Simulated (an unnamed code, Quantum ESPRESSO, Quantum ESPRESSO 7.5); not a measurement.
**honeycomb SiGe, 1 layer: biaxial strain by an ASE script**

Wanted: deformation of the bands of honeycomb SiGe, 1 layer, driven from Python.

Method: plane-wave DFT, PBE, GBRV ultrasoft pseudopotentials (geometry by the unnamed code with PAW datasets; geometry under PBE), in Quantum ESPRESSO 7.5.

### 1. The structure

The cell holds 2 atoms: 1 Ge and 1 Si. Its edges and angles: a = 3.950 Å, b = 3.950 Å, c = 15.580 Å, α = 90.0°, β = 90.0°, γ = 120.0°. It derives from SiGe. Vacuum lies along c.

This sheet is a model structure: its symmetry is held, and its stability is not tested here.

### 2. Geometry from the unnamed code

A relaxation in the unnamed code fixes the structure of this slab for the runs on it.

File input.yaml:

```yaml
crystal:
  lattice:
    - [3.95, 0.0, 0.0]
    - [-1.975, 3.4208003449, 0.0]
    - [0.0, 0.0, 15.58]
  atoms:
    - { symbol: Ge, position: [0.6666666667, 0.3333333333, 0.4813863928] }
    - { symbol: Si, position: [0.3333333333, 0.6666666667, 0.5186136072] }
kpoints:
  mp_grid: { grid: [12, 12, 1] }
hamiltonian:
  xc: pbe
scf:
  occupations: { method: fermi_dirac, width: 0.05 }
  convergence: { dr2_threshold: 1.0e-08 }
efield:
  axis: 3
  dipole_correction: true
  ramp_position: 0.97
  ramp_width: 0.04
relax:
  f_tol: 0.01
  cell: { fix: [c, alpha, beta] }
output:
  write_potential: true
  write_density: true
  volumetric_format: npy
```

On the command line:

```
$ dft run input.yaml --threads 2 --pin off --max-ram 4096MiB --backend cpu --events-out ev --progress --plain --runs-dir out
```

Numbers of over 12 decimals in the logs are rounded to 6 here.

The log of the run:

```text
Warning: relax.cell: scf.convergence.dr2_threshold = 1e-8 eV is looser than the 2e-10 eV advised for a relaxation that steers and ends on the stress (1e-10 eV for each atom of the cell: 2). What an SCF threshold leaves in a stress goes as its square root, and in the free energy as the threshold itself, and one threshold admits the most on a small cell: [figures from the program's tests cut] Set scf.convergence.dr2_threshold to 2e-10 eV or tighter. The threshold is an SCF's pass mark: one that does not reach it within its budget of iterations ends unconverged, or closes short of it on a stop that the run arms, and scf.convergence.dr2_threshold's page says what that costs each kind of run
Engine: dft, aarch64-unknown-linux-gnu
Pseudopotentials: kind: paw
Pseudopotential: Ge, paw, valence charge 14, recommended cutoff 420 eV (normal), Ge.paw
Pseudopotential: Si, paw, valence charge 4, recommended cutoff 420 eV (normal), Si.paw
Functional definition: PBE
  parameter kappa = 0.804
  parameter beta = 0.066725
  exchange = pbe_x(kappa = kappa, mu = beta*pi^2/3)
  correlation = pbe_c(beta = beta)
Crystal: 2 atoms, lattice volume = 210.519 Å³
Basis set: ecut = 420 eV, 4145 PW (Γ), exchange–correlation on 54×54×216 points (8 copies of the dense FFT grid, shifted against one another)
Bands: 13, of which v1, the nominal top of the filled ones, is band 9 counted from 1 (8 counted from 0)
Symmetry: 6 space group operations
Space group: P3m1 (ITA 156), of the structure as read, at distance tolerance 5.9e-5 Å
k-points: 19 of 144 (time reversal used)
Non-local potential: Ge, projectors of the file, l = 0: 2, l = 1: 2, l = 2: 3, l = 3: 1
Non-local potential: Si, projectors of the file, l = 0: 2, l = 1: 2, l = 2: 2
PAW form: soft (Blöchl's): semilocal exchange-correlation on the pseudo side does not see the compensation charge
PAW one-centre angular grid: Ge, 590 points (default); XC on 64 Gauss nodes
PAW one-centre angular grid: Si, 110 points (default); XC on 64 Gauss nodes
Initial density: superposition of atomic densities (neutral atoms: chi_scale 0, normalization atom), corrected by the library's trained network
Initial wavefunctions: pseudopotential atomic-orbital guess
Functional: x = pbe(κ = 0.804, μ = 0.219515), c = pbe(β = 0.066725)
SCF iter   1: F=—  HF=-4929.618250 eV  |F-HF|=—  |Δ(HF+E_count)|=         —  Δρ=9.07e-4  dr2=3.01e-3  ethr=1.77e-3  p=-0.017 e·Å  D=-1.42e-2 V/Å  ΔV_dip=0.22 eV  dr2_dipole=2.69e-4  V_vac-E_F(+/−)=4.68/4.46 eV  ⟨swp⟩=6.8  Hψ=1702  notcnv=0
efield: sawtooth ramp at fractional position 0.9700 (set: `efield.ramp_position`, or a place that a band, a saddle search or an elastic batch's reference lends), width 0.0400; the density the first Hamiltonian is built on has a dipole p = -0.017 e·Å; the dipole correction subtracts the counter field D = -1.42e-2 V/Å, which shifts the + side's vacuum level by +0.22 eV against the − side's; the planar-averaged density in the ramp window peaks in size at 1.6e-5 e/Å³
preconditioner: auto → LDOS  [metal: Δε(μ)=0.008 eV  Ē_g=8.456 eV  σ=0.050 eV  W_gap=0.04  n_scr=8 (ndim 8)  ℏωp=7.2 eV  f_vac=0.695  D(μ)=0.28/eV (n_scr^D=2)  β→1.0]
SCF iter   2: F=—  HF=-4929.620059 eV  |F-HF|=—  |Δ(HF+E_count)|=   1.81e-3  Δρ=5.42e-4  dr2=1.98e-3  ethr=1.67e-5  p=-0.002 e·Å  D=-2.15e-3 V/Å  ΔV_dip=0.03 eV  dr2_dipole=4.08e-4  V_vac-E_F(+/−)=4.56/4.52 eV  ⟨swp⟩=2.5  Hψ=657  notcnv=0
SCF iter   3: F=—  HF=-4929.619710 eV  |F-HF|=—  |Δ(HF+E_count)|=   3.49e-4  Δρ=2.54e-4  dr2=6.90e-4  ethr=1.10e-5  p=-0.011 e·Å  D=-9.12e-3 V/Å  ΔV_dip=0.14 eV  dr2_dipole=1.40e-4  V_vac-E_F(+/−)=4.61/4.47 eV  ⟨swp⟩=2.0  Hψ=480  notcnv=0
SCF iter   4: F=—  HF=-4929.619607 eV  |F-HF|=—  |Δ(HF+E_count)|=   1.03e-4  Δρ=6.97e-5  dr2=4.31e-5  ethr=3.83e-6  p=-0.008 e·Å  D=-7.30e-3 V/Å  ΔV_dip=0.11 eV  dr2_dipole=8.83e-6  V_vac-E_F(+/−)=4.60/4.48 eV  ⟨swp⟩=1.7  Hψ=263  notcnv=0
SCF iter   5: F=—  HF=-4929.619603 eV  |F-HF|=—  |Δ(HF+E_count)|=   3.37e-6  Δρ=1.50e-5  dr2=2.01e-6  ethr=2.40e-7  p=-0.008 e·Å  D=-6.79e-3 V/Å  ΔV_dip=0.11 eV  dr2_dipole=4.13e-7  V_vac-E_F(+/−)=4.59/4.49 eV  ⟨swp⟩=2.1  Hψ=417  notcnv=0
SCF iter   6: F=—  HF=-4929.619617 eV  |F-HF|=—  |Δ(HF+E_count)|=   1.41e-5  Δρ=4.01e-6  dr2=3.83e-8  ethr=1.12e-8  p=-0.008 e·Å  D=-6.65e-3 V/Å  ΔV_dip=0.10 eV  dr2_dipole=4.59e-10  V_vac-E_F(+/−)=4.59/4.49 eV  ⟨swp⟩=2.1  Hψ=288  notcnv=0
SCF iter   7: F=-4929.619617 eV  HF=-4929.619617 eV  |F-HF|=1.48e-8  |Δ(HF+E_count)|=   1.16e-8  Δρ=1.02e-6  dr2=2.61e-9  ethr=5.56e-11  p=-0.008 e·Å  D=-6.65e-3 V/Å  ΔV_dip=0.10 eV  dr2_dipole=5.25e-11  V_vac-E_F(+/−)=4.59/4.49 eV  ⟨swp⟩=9.2  Hψ=1516  notcnv=0
SCF 1 converged in 7 iterations: F = -4929.619617 eV  dr2 = 2.61e-9
  greatest PAW one-centre occupation: 0.998 electrons in one spin orbital (limit 2), on the Ge atom at site 0 (counted from 0), in its partial waves of l = 2
relax step   1: F+E_penalty+E_count = -4929.61961739 eV  Δ(F+E_penalty+E_count) = +0.000e0 eV  max|allowed force component| = 1.548e-2 eV/Å  Δτ_max = 0.0000 Å  P = -0.083 GPa  Ω = 210.519 Å³  fix = [c, alpha, beta]  reactions: c -0.007 GPa  (7 SCF iters, accepted)
Crystal: 2 atoms, lattice volume = 209.888 Å³
Initial density: handed on by an earlier stage of this run
Initial wavefunctions: those handed on with the density
iter 1 solved again at ethr=2.65e-7 eV; its pass at ethr=3.10e-3 eV (dr2=4.77e-5 eV) is discarded
SCF iter   1: F=—  HF=-4929.619937 eV  |F-HF|=—  |Δ(HF+E_count)|=         —  Δρ=1.04e-4  dr2=5.08e-5  ethr=2.65e-7  p=-0.008 e·Å  D=-6.65e-3 V/Å  ΔV_dip=0.10 eV  dr2_dipole=1.65e-7  V_vac-E_F(+/−)=4.60/4.50 eV  ⟨swp⟩=2.1  Hψ=1776  notcnv=0
efield: sawtooth ramp at fractional position 0.9700 (set: `efield.ramp_position`, or a place that a band, a saddle search or an elastic batch's reference lends), width 0.0400; the density the first Hamiltonian is built on has a dipole p = -0.008 e·Å; the dipole correction subtracts the counter field D = -6.65e-3 V/Å, which shifts the + side's vacuum level by +0.10 eV against the − side's; the planar-averaged density in the ramp window peaks in size at 8.6e-6 e/Å³
preconditioner: auto → LDOS  [metal: Δε(μ)=0.005 eV  Ē_g=8.480 eV  σ=0.050 eV  W_gap=0.02  n_scr=8 (ndim 8)  ℏωp=7.2 eV  f_vac=0.689  D(μ)=0.28/eV (n_scr^D=2)  β→1.0]
SCF iter   2: F=—  HF=-4929.619927 eV  |F-HF|=—  |Δ(HF+E_count)|=   9.20e-6  Δρ=5.36e-5  dr2=1.20e-5  ethr=2.65e-7  p=-0.007 e·Å  D=-6.44e-3 V/Å  ΔV_dip=0.10 eV  dr2_dipole=3.26e-7  V_vac-E_F(+/−)=4.58/4.48 eV  ⟨swp⟩=2.0  Hψ=324  notcnv=0
[...]
Crystal: 2 atoms, lattice volume = 209.579 Å³
iter 1 solved again at ethr=4.65e-8 eV; its pass at ethr=3.10e-3 eV (dr2=8.37e-6 eV) is discarded
SCF iter   1: F=—  HF=-4929.620004 eV  |F-HF|=—  |Δ(HF+E_count)|=         —  Δρ=5.84e-5  dr2=9.28e-6  ethr=4.65e-8  p=-0.008 e·Å  D=-6.59e-3 V/Å  ΔV_dip=0.10 eV  dr2_dipole=3.93e-9  V_vac-E_F(+/−)=4.59/4.49 eV  ⟨swp⟩=2.8  Hψ=1803  notcnv=0
efield: sawtooth ramp at fractional position 0.9700 (set: `efield.ramp_position`, or a place that a band, a saddle search or an elastic batch's reference lends), width 0.0400; the density the first Hamiltonian is built on has a dipole p = -0.008 e·Å; the dipole correction subtracts the counter field D = -6.59e-3 V/Å, which shifts the + side's vacuum level by +0.10 eV against the − side's; the planar-averaged density in the ramp window peaks in size at 8.6e-6 e/Å³
preconditioner: auto → LDOS  [metal: Δε(μ)=0.005 eV  Ē_g=8.487 eV  σ=0.050 eV  W_gap=0.02  n_scr=8 (ndim 8)  ℏωp=7.3 eV  f_vac=0.689  D(μ)=0.28/eV (n_scr^D=2)  β→1.0]
SCF iter   2: F=—  HF=-4929.620010 eV  |F-HF|=—  |Δ(HF+E_count)|=   5.07e-6  Δρ=2.44e-5  dr2=2.09e-6  ethr=4.65e-8  p=-0.008 e·Å  D=-6.55e-3 V/Å  ΔV_dip=0.10 eV  dr2_dipole=3.42e-9  V_vac-E_F(+/−)=4.59/4.48 eV  ⟨swp⟩=3.0  Hψ=434  notcnv=0
SCF iter   3: F=—  HF=-4929.620009 eV  |F-HF|=—  |Δ(HF+E_count)|=   5.31e-7  Δρ=3.71e-6  dr2=7.48e-8  ethr=1.16e-8  p=-0.008 e·Å  D=-6.54e-3 V/Å  ΔV_dip=0.10 eV  dr2_dipole=1.00e-8  V_vac-E_F(+/−)=4.59/4.48 eV  ⟨swp⟩=2.0  Hψ=324  notcnv=0
SCF iter   4: F=—  HF=-4929.620009 eV  |F-HF|=—  |Δ(HF+E_count)|=  3.66e-10  Δρ=1.80e-6  dr2=3.40e-8  ethr=5.56e-11  p=-0.008 e·Å  D=-6.58e-3 V/Å  ΔV_dip=0.10 eV  dr2_dipole=6.76e-9  V_vac-E_F(+/−)=4.59/4.48 eV  ⟨swp⟩=9.5  Hψ=1503  notcnv=0
SCF iter   5: F=-4929.620009 eV  HF=-4929.620009 eV  |F-HF|=1.02e-9  |Δ(HF+E_count)|=   1.38e-9  Δρ=4.71e-7  dr2=1.73e-9  ethr=5.56e-11  p=-0.008 e·Å  D=-6.56e-3 V/Å  ΔV_dip=0.10 eV  dr2_dipole=2.90e-10  V_vac-E_F(+/−)=4.59/4.48 eV  ⟨swp⟩=6.9  Hψ=1397  notcnv=0
SCF 3 converged in 5 iterations: F = -4929.620009 eV  dr2 = 1.73e-9
relax step   3: F+E_penalty+E_count = -4929.62000897 eV  Δ(F+E_penalty+E_count) = -7.075e-5 eV  max|allowed force component| = 3.064e-3 eV/Å  Δτ_max = 0.0011 Å  P = -0.001 GPa  Ω = 209.579 Å³  energy of the carried Pulay correction = +2.904e-5 eV  fix = [c, alpha, beta]  reactions: c -0.001 GPa  (5 SCF iters, accepted)
Initial wavefunctions: pseudopotential atomic-orbital guess (no wavefunctions were taken with the density)
iter 1 solved again at ethr=5.80e-7 eV; its pass at ethr=3.10e-3 eV (dr2=1.04e-4 eV) is discarded
SCF iter   1: F=—  HF=-4929.619957 eV  |F-HF|=—  |Δ(HF+E_count)|=         —  Δρ=1.64e-6  dr2=2.01e-9  ethr=5.80e-7  p=-0.008 e·Å  D=-6.56e-3 V/Å  ΔV_dip=0.10 eV  dr2_dipole=1.10e-10  V_vac-E_F(+/−)=4.59/4.48 eV  ⟨swp⟩=3.6  Hψ=2450  notcnv=0
efield: sawtooth ramp at fractional position 0.9700 (set: `efield.ramp_position`, or a place that a band, a saddle search or an elastic batch's reference lends), width 0.0400; the density the first Hamiltonian is built on has a dipole p = -0.008 e·Å; the dipole correction subtracts the counter field D = -6.56e-3 V/Å, which shifts the + side's vacuum level by +0.10 eV against the − side's; the planar-averaged density in the ramp window peaks in size at 8.6e-6 e/Å³
eigensolver tolerance schedule: the retry pair's looser diagonalisation over-reported the residual by 51917.13 of it (diagonalisation noise at an unbounded share of the residual, at the tolerance the schedule requests for it); recorded, not acted on — ethr = c·dr2/N_el stays at c = 1.0e-1
preconditioner: auto → LDOS  [metal: Δε(μ)=0.005 eV  Ē_g=8.486 eV  σ=0.050 eV  W_gap=0.02  n_scr=8 (ndim 8)  ℏωp=7.3 eV  f_vac=0.689  D(μ)=0.28/eV (n_scr^D=2)  β→1.0]
SCF iter   2: F=—  HF=-4929.619981 eV  |F-HF|=—  |Δ(HF+E_count)|=   2.38e-5  Δρ=1.06e-6  dr2=2.67e-9  ethr=1.12e-11  p=-0.008 e·Å  D=-6.56e-3 V/Å  ΔV_dip=0.10 eV  dr2_dipole=8.99e-11  V_vac-E_F(+/−)=4.59/4.48 eV  ⟨swp⟩=13.5  Hψ=2086  notcnv=0
SCF iter   3: F=-4929.619981 eV  HF=-4929.619981 eV  |F-HF|=4.49e-10  |Δ(HF+E_count)|=  6.99e-10  Δρ=3.78e-7  dr2=4.19e-10  ethr=1.12e-11  p=-0.008 e·Å  D=-6.56e-3 V/Å  ΔV_dip=0.10 eV  dr2_dipole=2.19e-11  V_vac-E_F(+/−)=4.59/4.48 eV  ⟨swp⟩=6.0  Hψ=1457  notcnv=0
SCF 4 converged in 3 iterations: F = -4929.619981 eV  dr2 = 4.19e-10
relax step   4: F+E_penalty+E_count = -4929.61998114 eV  Δ(F+E_penalty+E_count) = +2.784e-5 eV  max|allowed force component| = 3.066e-3 eV/Å  Δτ_max = 0.0000 Å  P = -0.001 GPa  Ω = 209.579 Å³  fix = [c, alpha, beta]  reactions: c -0.001 GPa  stress off target by 1.08e-3 GPa on what of the cell is left free  SCF on the basis re-selected at this cell (its energy is not comparable with the rows above)  (3 SCF iters)
basis re-selected at this cell: Δ(F+E_penalty+E_count) = +2.784e-5 eV, ΔP = -0.000 GPa vs the last step (what re-selecting the basis moved, of the pressure what is left beyond the Pulay correction that the steps carried, after the strain that the cell walked since its last selection, with what the two solves' SCF thresholds leave and, on support functions, any second-order correction that the steps lacked; it is no m [...]
SCF converged after 3 iterations
Free energy (F): -4929.619981 eV
Harris-Foulkes:  -4929.619981 eV  (|F-HF|=4.49e-10)
Internal energy: -4929.618051 eV  (E = F + TS)
E sigma→0 (E₀):  -4929.619016 eV
Entropy (-TS):   -0.001931 eV (-0.965 meV/atom)
Fermi energy:    -2.092565 eV
Dipole field:    D = -0.006556 V/Å  (p = -0.007593 e·Å, saw-weighted, corrected)
Work function:   Φ+ = 4.5868 eV   Φ− = 4.4847 eV
Levels:          The Fermi level and band energies are counted from a zero that moves with the ramp; work functions are not
--- Per-component energies (eV) ---
  E_band       = -320.804783
  E_kinetic    = 148.764450
  E_local      = -6913.710092  (includes V_loc(G=0)·N_el)
  E_nonlocal   = 443.994543
  E_hartree    = 3211.442109
  E_xc         = -128.974876
  E_vxc        = -108.798234  (∫ρ·V_xc dr)
  E_paw        = -2531.673910  (= ΣΔE_a)
  E_vpaw       = -313.940413  (= ΣTr[D̂ρ^β])
  E_aug_tail   = 0.000328  (compensation charges beyond the density's cutoff)
  E_efield     = 0.000025  (sawtooth field / dipole correction)
  E_vefield    = -0.000568  (∫n·V_field dr)
  E_ewald      = 840.539373
  E_smearing   = -0.001931  (= −TS)
  E_closure    = -0.000000  (closes the sum)
  Σ components = -4929.619981   (vs F -4929.619981, Δ=0.00e0)
--- Forces (eV/Å), atoms counted from 1 ---
  atom   1  Ge    -0.00000000     0.00000000     0.00306173
  atom   2  Si     0.00000000    -0.00000000    -0.00306959
  max |Σ_I F_I| component: 7.86e-6 eV/Å
--- Stress (GPa, compression-positive) ---
       -0.001083       0.000000      -0.000000
        0.000000      -0.001083      -0.000000
       -0.000000      -0.000000      -0.001222
  P = ⅓ Tr σ = -0.0011 GPa (-0.011 kbar)
--- Band table (eV; the first three rows and the last of 19) ---
  k-point 0: bands = [... 5 lower, -13.3489, -5.3478, -2.9360, -2.9360, -0.9713, 0.3410, 1.3749, 1.3749]
  k-point 1: bands = [... 5 lower, -13.2707, -5.3364, -3.6782, -3.0907, -0.3203, 0.3890, 1.3556, 1.6742]
  k-point 2: bands = [... 5 lower, -13.0379, -5.6343, -4.4876, -3.4459, 0.0071, 0.4674, 1.9729, 2.4494]
  k-point 18: bands = [... 5 lower, -10.5963, -9.6970, -6.2265, -2.0950, -2.0901, 2.1409, 3.9428, 4.3981]
--- Relaxed structure (3 steps of the walk, 3 accepted, 1 SCFs on fresh bases) ---
  F+E_penalty+E_count = -4929.61998114 eV   max|allowed force component| = 3.066e-3 eV/Å   (the final SCF, on the basis selected at the relaxed cell)
  cell:  # Å, volume = 209.5794 Å³
    - [3.941171, 0, 0]
    - [-1.970585, 3.413154, 0]
    - [0, 0, 15.58]
  atoms:
    - { symbol: Ge, position: [0.666667, 0.333333, 0.481396] }
    - { symbol: Si, position: [0.333333, 0.666667, 0.518604] }
```

Wall time 9.7 s (2 threads of Arm Neoverse V1, shared host); peak memory 0.41 GiB.

Step by step:

| step | energy less that of the first step (eV) | largest force component (eV/Å) | pressure (GPa) | volume (Å³) |
| --- | --- | --- | --- | --- |
| 1 | 0.0000 | 0.0155 | -0.08 | 210.52 |
| 2 | -0.0003 | 0.0130 | -0.03 | 209.89 |
| 3 | -0.0004 | 0.0031 | 0.00 | 209.58 |
| 4* | -0.0004 | 0.0031 | 0.00 | 209.58 |

Relaxation steps marked * repeat the geometry before them on a plane-wave basis chosen anew for their cell, so energy and pressure can jump there.

| cell as run | before | after | change |
| --- | --- | --- | --- |
| a (Å) | 3.950 | 3.941 | -0.2 % |
| b (Å) | 3.950 | 3.941 | -0.2 % |

The relaxed structure:

```xyz
2
Lattice="3.9412 0.0000 0.0000 -1.9706 3.4132 0.0000 0.0000 0.0000 15.5800" Properties=species:S:1:pos:R:3
Ge    1.9706    1.1377    7.5001
Si    0.0000    2.2754    8.0799
```

Read from the output:

```
free energy                     : -4929.6200 eV
energy at zero smearing         : -4929.6190 eV
smearing term TS                : 0.001931 eV
Fermi energy                    : -2.093 eV
gap by band count               : 0.004852 eV
symmetry operations             : 6
work function of the upper face : 4.587 eV
work function of the lower face : 4.485 eV
dipole along the normal         : -0.007593 e·Å
```

(Part 1 of 3 ends here.)

[Logs are printed without paths, hosts, clocks, repeated set-up lines and the standing remarks that a program may print on its own settings, such as how far it seeks lower states.]

[Hosts, paths, dates, database ids (printed as entryN), source tags and the programs' standing remarks are cut or masked in the printed files.]

[Maps of the electrostatic potential energy from the unnamed code leave out the sawtooth potential of an applied field or a dipole correction, so their vacuum need not be flat; planar profiles and work functions include it.]
